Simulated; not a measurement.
**What ZrPbO3 (model cell, started as cubic perovskite with Zr in the octahedra) distorts into**

Aim: this structure of ZrPbO3 (model cell, started as cubic perovskite with Zr in the octahedra) is to be tested for unstable modes, and one is followed downhill.

Program: an electronic-structure code. Level of theory: DFT LDA, scalar-relativistic, plane waves, PAW; PAW set soft_1. Results are calculated unless marked as measured.

Most raw output is cut from this account.

### 1. The structure

It takes space group Pm-3m (No. 221, cubic). The conventional cell has a = 4.108 Å, b = 4.108 Å, c = 4.108 Å, α = 90.00°, β = 90.00°, γ = 90.00°. Nearest to Pb lie 12 O at 2.91 Å. Zr has 6 O at 2.05 Å nearest. Nearest to O lie 2 Zr at 2.05 Å. Farther neighbours and most contacts between anions are not listed.

### 2. Response at finite wavevector

The cell comes from relaxations at this level that are not shown. Stability and thermal properties need the whole zone. Linear response on a 4×4×4 q mesh gives force constants as far as a supercell of that size would, and the tensors from the zone-centre run are typed in so that the long-range dipole term is interpolated apart.

The input, input.yaml:

```yaml
crystal:
  lattice:
    - [4.108431557, 0.0, 0.0]
    - [0.0, 4.108431557, 0.0]
    - [0.0, 0.0, 4.108431557]
  atoms:
    - { symbol: Pb, position: [0.0, 0.0, 0.0] }
    - { symbol: Zr, position: [0.5, 0.5, 0.5] }
    - { symbol: O, position: [0.5, 0.5, 0.0] }
    - { symbol: O, position: [0.5, 0.0, 0.5] }
    - { symbol: O, position: [0.0, 0.5, 0.5] }
kpoints:
  mp_grid: { grid: [12, 12, 12] }
hamiltonian:
  xc: lda
  pseudopotentials: { kind: paw, paw: { folder: soft_1 }, xc_functional: pbe }
scf:
  occupations: { method: fixed }
output:
  eigenvalues: true
phonons:
  method: dfpt
  qmesh: [4, 4, 4]
  temperatures: { t_max: 1000, t_step: 50 }
  qpath:
    path:
      - [[0.0, 0.0, 0.0], [0.0, 0.5, 0.0], [0.5, 0.5, 0.0], [0.0, 0.0, 0.0], [0.5, 0.5, 0.5], [0.0, 0.5, 0.0]]
      - [[0.5, 0.5, 0.5], [0.5, 0.5, 0.0]]
    npoints: 10
  non_analytic_term:
    high_frequency_dielectric_tensor: [[6.9289, 0.0, 0.0], [0.0, 6.9289, 0.0], [0.0, 0.0, 6.9289]]
    born_effective_charges:
      - { species: Pb, tensor: [[3.9224, 0.0, 0.0], [0.0, 3.9224, 0.0], [0.0, 0.0, 3.9224]] }
      - { species: Zr, tensor: [[5.9156, 0.0, 0.0], [0.0, 5.9156, 0.0], [0.0, 0.0, 5.9156]] }
      - { species: O, tensor: [[-2.4858, 0.0, 0.0], [0.0, -2.4858, 0.0], [0.0, 0.0, -4.8664]] }
      - { species: O, tensor: [[-2.4858, 0.0, 0.0], [0.0, -4.8664, 0.0], [0.0, 0.0, -2.4858]] }
      - { species: O, tensor: [[-4.8664, 0.0, 0.0], [0.0, -2.4858, 0.0], [0.0, 0.0, -2.4858]] }
    source: "zone-centre run at this cell"
```

Command:

```console
> dft run input.yaml --threads 4 --pin off --max-ram 16384MiB --backend cpu --events-out ev --progress --plain --runs-dir out
```

Run time: 40 min. Hardware: 4 threads of Arm Neoverse V1, shared host; peak memory 6.9 GiB.

Numbers from this step:

```yaml
gap_on_the_k_mesh: 2.365 eV
volume_per_atom: 13.87 Å³
sum_rule_residual_before_enforcement: 9.93e-6 eV/Å²
lowest_frequency_on_the_path: -193.0 cm⁻¹
point_group: m-3m
highest_frequency_on_the_path_or_at_a_solved_wavevector: 857.7 cm⁻¹
highest_optical_mode_at_the_zone_centre_no_lo_to_term: 575.3 cm⁻¹
lowest_optical_zone_centre_mode: -143.3 cm⁻¹
lowest_mode_on_the_q_mesh_acoustic_modes_at_gamma_apart: -193.0 cm⁻¹
```

Frequencies (cm⁻¹) solved at each irreducible wavevector; negative means imaginary. Frequencies by wavevector, by row:

```
q in reciprocal lattice units  star  mode 1  mode 2  mode 3  mode 4  mode 13  mode 14  mode 15
                        0 0 0     1  -143.3  -143.3  -143.3       0    575.3    575.3    575.3
                     0 0 0.25     6  -104.6  -104.6    28.4    28.4    573.4    573.4    747.4
                     0 0 -0.5     3   -58.6   -58.6      35      35      571      571      773
                  0 0.25 0.25    12  -133.3   -79.9   -68.1      18    571.1    609.6    777.9
                  0 0.25 -0.5    12    -134   -70.4   -68.2   -41.5    568.4    615.4    801.4
                  0 -0.5 -0.5     3  -187.3   -99.5   -99.5   -17.9    565.5    629.8    827.5
               0.25 0.25 0.25     8  -121.7  -115.8  -115.8   -11.9    605.5    605.5    803.9
               0.25 0.25 -0.5    12  -143.2  -119.6   -93.4   -55.8    601.4      616    823.7
               0.25 -0.5 -0.5     6  -190.1  -135.1  -135.1   -40.7    603.1    624.7    843.5
               -0.5 -0.5 -0.5     1    -193    -193    -193   -55.1    619.6    619.6    857.7
```

Interpolated from a 4×4×4 q mesh, with the LO-TO term (at Γ the limit along the path; where Γ stands inside the path, tables give the limit on arrival). Phonon branches along the path, in cm⁻¹:

```
    point  branch 1  branch 2  branch 3  branch 4  branch 12  branch 13  branch 14  branch 15
        Γ      -143      -143         0         0        320        575        575        708
  halfway      -105      -105        28        28        348        573        573        747
        X       -59       -59        35        35        382        571        571        773
  halfway      -134       -70       -68       -42        368        568        615        801
        M      -187      -100      -100       -18        353        566        630        828
  halfway      -133       -80       -68        18        348        571        610        778
        Γ      -143      -143         0         0        320        575        575        708
  halfway      -122      -116      -116       -12        339        606        606        804
        R      -193      -193      -193       -55        303        620        620        858
  halfway      -143      -120       -93       -56        350        601        616        824
        X       -59       -59        35        35        382        571        571        773
jump to R      -193      -193      -193       -55        303        620        620        858
  halfway      -190      -135      -135       -41        328        603        625        844
        M      -187      -100      -100       -18        353        566        630        828
```

Symmetry leaves 10 wavevectors to solve. The lowest mode among them, the acoustic zeros apart, lies at q = (-0.5, -0.5, -0.5) and is imaginary, 193.0i cm⁻¹, so the energy falls along it.

### 3. The mode frozen in, largest atomic shift 0 Å

The mode followed lies at q = (-0.5, -0.5, -0.5) with frequency 193.0i cm⁻¹ and is 3-fold degenerate, the softest among the wavevectors solved. At small amplitude the distorted cell has space group no. 140 by a symmetry search on the positions. The undistorted cell that holds it gives the zero of energy on the same k mesh.

System of this step: ZrPbO3 (model cell, started as cubic perovskite with Zr in the octahedra). It takes space group Pm-3m (No. 221, cubic). The conventional cell has a = 4.108 Å, b = 4.108 Å, c = 4.108 Å, α = 90.00°, β = 90.00°, γ = 90.00°. Nearest to Pb lie 12 O at 2.91 Å. Nearest to Zr lie 6 O at 2.05 Å. O has 2 Zr at 2.05 Å nearest. Farther neighbours and most contacts between anions are not listed.

The input, input.yaml:

```yaml
crystal:
  lattice:
    - [4.108431557, 4.108431557, 0.0]
    - [4.108431557, 0.0, 4.108431557]
    - [4.108431557, 0.0, -4.108431557]
  atoms:
    - { symbol: Pb, position: [0.0, 0.0, 0.0] }
    - { symbol: Pb, position: [0.0, 0.5, 0.5] }
    - { symbol: Zr, position: [0.5, 0.25, 0.75] }
    - { symbol: Zr, position: [0.5, 0.75, 0.25] }
    - { symbol: O, position: [0.5, 0.0, 0.0] }
    - { symbol: O, position: [0.5, 0.5, 0.5] }
    - { symbol: O, position: [0.0, 0.5, 0.0] }
    - { symbol: O, position: [0.0, 0.0, 0.5] }
    - { symbol: O, position: [0.5, 0.0, 0.5] }
    - { symbol: O, position: [0.5, 0.5, 0.0] }
kpoints:
  mp_grid: { grid: [8, 8, 8] }
hamiltonian:
  xc: lda
  pseudopotentials: { kind: paw, paw: { folder: soft_1 }, xc_functional: pbe }
scf:
  occupations: { method: gaussian, width: 0.02 }
output:
  forces: true
  stress: true
  eigenvalues: true
```

Wall time 3.5 s (4 threads); peak memory 0.55 GiB; 13 s of CPU time.

Numbers from this step:

| Property | Result |
| --- | --- |
| pressure | -0.002793 GPa |
| energy from the undistorted cell | 0 meV/atom |

At this level the gap is 2.37 eV on the k-mesh of the self-consistent run, which can miss the band edges.

### 4. The mode frozen in, largest atomic shift 0.45 Å

The atoms are moved along the unstable eigenvector, the largest shift by 0.45 Å, with the cell fixed.

input.yaml, the sections that differ from step 3:

```yaml
crystal:
  lattice:
    - [4.108431557, 4.108431557, 0.0]
    - [4.108431557, 0.0, 4.108431557]
    - [4.108431557, 0.0, -4.108431557]
  atoms:
    - { symbol: Pb, position: [0.0, 0.0, 0.0] }
    - { symbol: Pb, position: [0.0, 0.5, 0.5] }
    - { symbol: Zr, position: [0.5, 0.25, 0.75] }
    - { symbol: Zr, position: [0.5, 0.75, 0.25] }
    - { symbol: O, position: [0.5, 0.0547654249, 0.0547654249] }
    - { symbol: O, position: [0.5, 0.4452345751, 0.4452345751] }
    - { symbol: O, position: [0.0, 0.5, 0.0] }
    - { symbol: O, position: [0.0, 0.0, 0.5] }
    - { symbol: O, position: [0.5, -0.0547654249, 0.5547654249] }
    - { symbol: O, position: [0.5, 0.5547654249, -0.0547654249] }
# kpoints, hamiltonian, scf, output: as in step 3
```

It took 7.5 s on 4 threads; peak memory 0.66 GiB.

This step gave:

* pressure: -2.909 GPa
* gap on the k-mesh: 2.019 eV
* energy from the undistorted cell: -38.40 meV/atom

The energy, extrapolated to zero smearing, is -38.40 meV/atom against the undistorted cell.

The run ends at a pressure of -2.91 GPa, with forces up to 0.040 eV/Å.

### 5. Energy along the mode, all amplitudes (two of the runs are shown above)

An imaginary frequency means negative curvature, so the energy should fall and then rise again as anharmonic terms take over.

Numbers from this step:

```
depth at the lowest point sampled  : 38.40 meV/atom
largest atomic shift at that point : 0.45 Å
```

Energy from the parent against largest atomic shift:

```
largest atomic shift (Å)  energy from the parent (meV/atom)
                   0.000                                  0
                   0.040                             -0.697
                   0.080                              -2.74
                   0.140                              -8.01
                   0.220                              -17.8
                   0.320                              -30.7
                   0.450                              -38.4
                   0.600                              -15.3
```

Displacement at unit largest shift by atom:

```
atom  x (Å)  y (Å)  z (Å)  size
 Pb1   0.00   0.00   0.00  0.00
 Pb2   0.00   0.00   0.00  0.00
 Zr3   0.00   0.00   0.00  0.00
 Zr4   0.00   0.00   0.00  0.00
  O5   1.00   0.00   0.00  1.00
  O6  -1.00   0.00   0.00  1.00
  O7   0.00   0.00   0.00  0.00
  O8   0.00   0.00   0.00  0.00
  O9   0.00   0.00  -1.00  1.00
 O10   0.00   0.00   1.00  1.00
```

The lowest of the steps tried is at 0.45 Å, 38.4 meV/atom below the parent; the bottom of the well need not coincide with a step.

### 6. Relaxation from the frozen mode

Starting from the lowest point found, all atoms and the cell are let go, so that strain and other modes of the same symmetry can join in.

Changes to input.yaml since step 4:

```diff
@@ -22,3 +22,3 @@
 scf:
-  occupations: { method: gaussian, width: 0.02 }
+  occupations: { method: fixed }
 output:
@@ -27 +27,6 @@
   eigenvalues: true
+relax:
+  adjacent_minimum: "off"
+  f_tol: 0.002
+  max_steps: 120
+  cell: { stress_tol: 0.03 }
```

It took 66 s on 4 threads; peak memory 0.7 GiB.

Relaxation path:

```
step  energy less that of the first step (eV)  largest force component (eV/Å)  pressure (GPa)  volume (Å³)
   1                                   0.0000                          0.0397           -2.91       138.69
   2                                  -0.0586                          0.0151            2.04       134.54
   3                                  -0.0666                          0.0141            0.24       135.78
   4                                  -0.0667                          0.0297            0.22       135.86
   5                                  -0.0672                          0.0012            0.01       135.92
   6                                  -0.0672                          0.0000            0.00       135.92
  7*                                  -0.0611                          0.0003           -0.08       135.92
   8                                  -0.0613                          0.0002            0.00       135.85
  9*                                  -0.0610                          0.0001           -0.01       135.85
```

Relaxation steps marked * repeat the geometry before them on a plane-wave basis chosen anew for their cell, so energy and pressure can jump there.

The run keeps the 16 symmetry operations that it works with, so distortions that break them were not tested.

```
conventional cell, symmetrised  before  after  change
                         a (Å)   5.810  5.720  -1.5 %
                         b (Å)   5.810  5.720  -1.5 %
                         c (Å)   8.217  8.303  +1.1 %
              volume (Å³/atom)   13.87  13.59  -2.0 %
```

The atoms that moved most (Å, as changes of fractional coordinates times the final cell):

```
atom      dx     dy      dz  length
  O6  -0.027  0.000   0.000   0.027
 O10   0.000  0.000   0.027   0.027
  O9   0.000  0.000  -0.027   0.027
  O5   0.027  0.000   0.000   0.027
```

Final coordinates:

```cif
data_structure
_symmetry_space_group_name_H-M 'P 1'
_symmetry_Int_Tables_number 1
_cell_length_a 5.7964
_cell_length_b 5.7203
_cell_length_c 5.7203
_cell_angle_alpha 90.000
_cell_angle_beta 60.433
_cell_angle_gamma 60.433
_cell_volume 135.85
loop_
_atom_site_label
_atom_site_type_symbol
_atom_site_fract_x
_atom_site_fract_y
_atom_site_fract_z
_atom_site_occupancy
Pb1 Pb 0.00000 0.00000 0.00000 1
Pb2 Pb 0.00000 0.50000 0.50000 1
Zr3 Zr 0.50000 0.25000 0.75000 1
Zr4 Zr 0.50000 0.75000 0.25000 1
O5 O 0.50000 0.05809 0.05809 1
O6 O 0.50000 0.44191 0.44191 1
O7 O 0.00000 0.50000 0.00000 1
O8 O 0.00000 0.00000 0.50000 1
O9 O 0.50000 0.94191 0.55809 1
O10 O 0.50000 0.55809 0.94191 1
```

Numbers from this step:

* pressure: -0.006388 GPa
* gap on the k-mesh: 2.013 eV
* volume per atom: 13.59 Å³

The distorted start has space group I4/mcm; the relaxation ends in I4/mcm.

### 7. The new phase in its own primitive cell

The relaxed structure is symmetrised, reduced to its primitive cell and relaxed tightly, as its phonons need.

input.yaml, the sections that differ from step 6:

```yaml
crystal:
  lattice:
    - [-2.8601501843, 2.8601501843, 4.1517477486]
    - [2.8601501843, -2.8601501843, 4.1517477486]
    - [2.8601501843, 2.8601501843, -4.1517477486]
  atoms:
    - { symbol: Pb, position: [0.75, 0.25, 0.5] }
    - { symbol: Pb, position: [0.25, 0.75, 0.5] }
    - { symbol: Zr, position: [0.0, 0.0, 0.0] }
    - { symbol: Zr, position: [0.5, 0.5, 0.0] }
    - { symbol: O, position: [0.6919149184, 0.1919149184, 0.8838298367] }
    - { symbol: O, position: [0.3080850816, 0.8080850816, 0.1161701633] }
    - { symbol: O, position: [0.75, 0.75, 0.0] }
    - { symbol: O, position: [0.25, 0.25, 0.0] }
    - { symbol: O, position: [0.1919149184, 0.3080850816, 0.5] }
    - { symbol: O, position: [0.8080850816, 0.6919149184, 0.5] }
relax:
  adjacent_minimum: "off"
  f_tol: 0.001
  max_steps: 60
  cell: { stress_tol: 0.01 }
# kpoints, hamiltonian, scf, output: as in step 6
```

It took 17 s on 4 threads; peak memory 0.67 GiB.

Little changed from the start: no atom moved by 0.005 Å and no cell edge by 0.1 %.

Numbers from this step:

```yaml
pressure: -0.006387 GPa
direct_gap_on_mesh: 2.206 eV
```

The largest force component left is 0.092 meV/Å and the pressure is -0.006 GPa, within the tolerances set. The cell now holds 13.59 Å³/atom.

[end of part 1 of 2]

[Logs are printed without paths, hosts, clocks, repeated set-up lines and the standing remarks that a program may print on its own settings, such as how far it seeks lower states.]

[Hosts, paths, dates, database ids (printed as entryN), source tags and the programs' standing remarks are cut or masked in the printed files.]
